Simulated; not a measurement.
# AgBi2 (built on the sites of a database entry of In2Au): phonon inputs changed, part 2 of 2

Aim: a phonon run on AgBi2 (built on the sites of a database entry of In2Au) at the usual settings, then tests of other inputs against it.

DFT PBEsol, scalar-relativistic, plane waves, PAW.

So far, highest frequency on the path or at a solved wavevector (cm⁻¹): step 3 (the dispersion) 111.

The structure was built from a prototype and need not be the compound's stable phase.

### Step 4. Test: the unrelaxed cell

The change under test: the unrelaxed cell. Away from rest the second derivatives are not those of a minimum. Against the base run the input also has a cap on SCF iterations.

File input.yaml:

```yaml
crystal:
  lattice:
    - [0.0, 3.37955, 3.37955]
    - [3.37955, 0.0, 3.37955]
    - [3.37955, 3.37955, 0.0]
  atoms:
    - { symbol: Bi, position: [0.25, 0.25, 0.25] }
    - { symbol: Bi, position: [0.75, 0.75, 0.75] }
    - { symbol: Ag, position: [0.0, 0.0, 0.0] }
kpoints:
  mp_grid: { grid: [10, 10, 10] }
hamiltonian:
  xc: pbesol
scf:
  occupations: { method: methfessel_paxton, width: 0.15 }
  max_iter: 90
output:
  eigenvalues: true
phonons:
  method: dfpt
  qmesh: [2, 2, 2]
  temperatures: { t_max: 1000, t_step: 50 }
  qpath:
    path:
      - [[0.0, 0.0, 0.0], [0.5, 0.0, 0.5], [0.625, 0.25, 0.625]]
      - [[0.375, 0.375, 0.75], [0.0, 0.0, 0.0], [0.5, 0.5, 0.5], [0.5, 0.25, 0.75], [0.5, 0.0, 0.5]]
    npoints: 10
```

Run with:

```sh
> dft run input.yaml --threads 8 --pin off --max-ram 14336MiB --backend cpu --events-out ev --progress --plain --runs-dir out
```

Numbers of over 12 decimals in the logs are rounded to 6 here.

Output:

```text
[...]
Crystal: 3 atoms, lattice volume = 77.198 Å³
Basis set: ecut = 420 eV, 1459 PW (Γ), exchange–correlation on 64×64×64 points (8 copies of the dense FFT grid, shifted against one another)
Bands: 30, of which v1, the nominal top of the filled ones, is band 25 counted from 1 (24 counted from 0)
Symmetry: 48 space group operations
k-points: 47 of 1000
[...]
SCF iter   1: F=—  HF=-32005.977798 eV  |F-HF|=—  |Δ(HF+E_count)|=         —  Δρ=7.77e-3  dr2=5.07e-2  ethr=1.77e-3  ⟨swp⟩=6.0  Hψ=5715  notcnv=0
[...]
SCF iter   8: F=-32005.966633 eV  HF=-32005.966633 eV  |F-HF|=7.28e-12  |Δ(HF+E_count)|=  1.16e-10  S|Δr|=    0.00e0  Δρ=1.10e-7  dr2=4.39e-12  ethr=1.00e-12  ⟨swp⟩=10.1  Hψ=8507  notcnv=0
SCF 1 converged in 8 iterations: F = -32005.966633 eV  dr2 = 4.39e-12
[...]
SCF converged after 8 iterations
[...]
Free energy (F): -32005.966633 eV
[...]
Internal energy: -32005.961533 eV  (E = F + TS)
E sigma→0 (E₀):  -32005.965358 eV
Entropy (-TS):   -0.005100 eV (-1.700 meV/atom)
Fermi energy:    13.571379 eV
[...]
--- Band table (eV; the first three rows and the last of 47) ---
  k-point 0: bands = [... 21 lower, 12.8976, 12.8976, 12.8976, 14.6693, 14.6693, 14.6693, 16.1665, 16.8304, ... 1 higher]
  k-point 1: bands = [... 21 lower, 12.3481, 12.7663, 12.7663, 14.1944, 14.5686, 14.5686, 16.6038, 17.0219, ... 1 higher]
  k-point 2: bands = [... 21 lower, 11.3939, 12.4634, 12.4634, 13.5451, 14.2858, 14.2858, 16.7785, 17.6049, ... 1 higher]
  k-point 46: bands = [... 21 lower, 8.3812, 9.4230, 11.8425, 13.8384, 16.2883, 17.5882, 18.1609, 18.3676, ... 1 higher]
[...]
ASR residual: 7.884e-5 → 0.000e0 eV/Å²; symmetrization residual: 1.061e-4 eV/Å²
  ASR residual per site (eV/Å²): 3.85e-6 3.85e-6 7.88e-5
  Γ frequencies (cm⁻¹): 0.00 0.00 0.00 90.17 90.17 90.17 125.32 125.32 125.32
--- Phonons (arbitrary-q DFPT): 3 irreducible q on the 2×2×2 mesh ---
[...]
interpolated dispersion: 62 rows × 9 modes
[...]
```

It took 46 s on 8 threads of Arm Neoverse V2, shared host; peak memory 1.9 GiB; 5.8 min of CPU time.

The run finished. A setting was moved off its sound value on purpose, so it serves as a test and not as the result.

The fault put into the input: phonons at the unrelaxed input cell.

### Step 5. Test: first element's mass doubled

The change under test: first element's mass doubled. Force constants stay, and frequencies scale with the masses.

Changes to input.yaml since step 4:

```diff
@@ -2,5 +2,5 @@
   lattice:
-    - [0.0, 3.37955, 3.37955]
-    - [3.37955, 0.0, 3.37955]
-    - [3.37955, 3.37955, 0.0]
+    - [0.0, 3.4825628556, 3.4825628556]
+    - [3.4825628556, 0.0, 3.4825628556]
+    - [3.4825628556, 3.4825628556, 0.0]
   atoms:
@@ -15,3 +15,2 @@
   occupations: { method: methfessel_paxton, width: 0.15 }
-  max_iter: 90
 output:
@@ -27 +26,2 @@
     npoints: 10
+  masses: [{ species: Bi, mass: 417.961 }]
```

Output:

```text
[...]
Crystal: 3 atoms, lattice volume = 84.475 Å³
Basis set: ecut = 420 eV, 1639 PW (Γ), exchange–correlation on 72×72×72 points (8 copies of the dense FFT grid, shifted against one another)
Bands: 30, of which v1, the nominal top of the filled ones, is band 25 counted from 1 (24 counted from 0)
Symmetry: 48 space group operations
k-points: 47 of 1000
[...]
SCF iter   1: F=—  HF=-32006.130030 eV  |F-HF|=—  |Δ(HF+E_count)|=         —  Δρ=7.42e-3  dr2=5.12e-2  ethr=1.77e-3  ⟨swp⟩=6.0  Hψ=5577  notcnv=0
[...]
SCF iter   9: F=-32006.119330 eV  HF=-32006.119330 eV  |F-HF|=3.64e-12  |Δ(HF+E_count)|=    0.00e0  S|Δr|=    0.00e0  Δρ=1.55e-8  dr2=2.94e-13  ethr=1.00e-12  ⟨swp⟩=9.0  Hψ=7443  notcnv=0
SCF 1 converged in 9 iterations: F = -32006.119330 eV  dr2 = 2.94e-13
[...]
SCF converged after 9 iterations
[...]
Free energy (F): -32006.119330 eV
[...]
Internal energy: -32006.114960 eV  (E = F + TS)
E sigma→0 (E₀):  -32006.118238 eV
Entropy (-TS):   -0.004370 eV (-1.457 meV/atom)
Fermi energy:    11.900271 eV
[...]
--- Band table (eV; the first three rows and the last of 47) ---
  k-point 0: bands = [... 21 lower, 11.2874, 11.2874, 11.2874, 13.0221, 13.0221, 13.0221, 14.0251, 15.2746, ... 1 higher]
  k-point 1: bands = [... 21 lower, 10.8169, 11.1833, 11.1833, 12.4259, 12.9158, 12.9158, 14.8477, 15.4522, ... 1 higher]
  k-point 2: bands = [... 21 lower, 9.9388, 10.9384, 10.9384, 11.8026, 12.6340, 12.6340, 15.1214, 15.9893, ... 1 higher]
  k-point 46: bands = [... 21 lower, 7.1544, 8.1659, 10.3010, 12.1180, 14.6245, 15.5625, 16.1867, 16.5124, ... 1 higher]
[...]
ASR residual: 4.383e-5 → 0.000e0 eV/Å²; symmetrization residual: 1.102e-4 eV/Å²
  ASR residual per site (eV/Å²): 4.28e-5 4.28e-5 4.38e-5
  Γ frequencies (cm⁻¹): 0.00 0.00 0.00 51.43 51.43 51.43 96.93 96.93 96.93
--- Phonons (arbitrary-q DFPT): 3 irreducible q on the 2×2×2 mesh ---
[...]
interpolated dispersion: 62 rows × 9 modes
[...]
```

Run time: 54 s. Hardware: 8 threads; peak memory 2.1 GiB.

This step gave:

* highest frequency on the path or at a solved wavevector: 102.3 cm⁻¹
* mean frequency: 60.4 cm⁻¹
* Debye temperature (second moment): 124 K
* logarithmic mean frequency: 54 cm⁻¹
* highest optical mode at the zone centre (no LO-TO term): 96.93 cm⁻¹
* lowest optical zone-centre mode: 51.43 cm⁻¹
* lowest mode on the q mesh (acoustic modes at Γ apart): 29.45 cm⁻¹
* zero-point energy per atom: 11.23 meV
* heat capacity at 300 K: 24.73 J/(mol atoms K)
* vibrational entropy at 300 K: 58.74 J/(mol atoms K)
* edges of the widest gap between branches, on path and mesh: 65.4, 94.3 cm⁻¹

Frequencies (cm⁻¹) solved at each irreducible wavevector; negative means imaginary. Frequencies by wavevector, by row:

```csv
q in reciprocal lattice units,star,mode 1,mode 2,mode 3,mode 4,mode 5,mode 6,mode 7,mode 8,mode 9
0 0 0,1,0,0,0,51.4,51.4,51.4,96.9,96.9,96.9
0 0 -0.5,4,29.4,29.4,45,48.2,48.2,59.6,98.3,102.3,102.3
0 -0.5 -0.5,3,34.7,34.7,35,35,40.2,65.4,94.3,94.3,94.3
```

With first element's mass doubled the modes on the same q mesh, paired by rank, move by up to 27.1 cm⁻¹.

### Step 6. Summary of results

| Item | Value |
| --- | --- |
| highest optical mode at the zone centre (no LO-TO term), base | 102 cm⁻¹ |
| lowest optical zone-centre mode, base | 72.7 cm⁻¹ |
| highest optical mode at the zone centre (no LO-TO term), first element's mass doubled | 96.9 cm⁻¹ |
| lowest optical zone-centre mode, first element's mass doubled | 51.4 cm⁻¹ |

In words: Of the tests that ran, the largest move (29.2 cm⁻¹) comes with the unrelaxed cell. With the unrelaxed cell the modes on the same q mesh, paired by rank, move by up to 29.2 cm⁻¹, and the result is not to be trusted. With first element's mass doubled the modes on the same q mesh, paired by rank, move by up to 27.1 cm⁻¹. With no gap, or one that is small against the smearing, the frequencies hang on the k mesh and the smearing, most of all near Kohn anomalies. The phonon runs are without spin polarisation, although the cell has an odd electron count. Spin-orbit coupling is left out, which can matter for the heavy elements here. A phonon run warned that its eigensolver left some bands unconverged in a pass. The starting cell was built on a prototype and not taken from a measurement, so the phase need not exist. These are harmonic frequencies at zero temperature: anharmonic shifts, linewidths and thermal expansion are left out.

[Logs are printed without paths, hosts, clocks, repeated set-up lines and the standing remarks that a program may print on its own settings, such as how far it seeks lower states.]

[Hosts, paths, dates, database ids (printed as entryN), source tags and the programs' standing remarks are cut or masked in the printed files.]
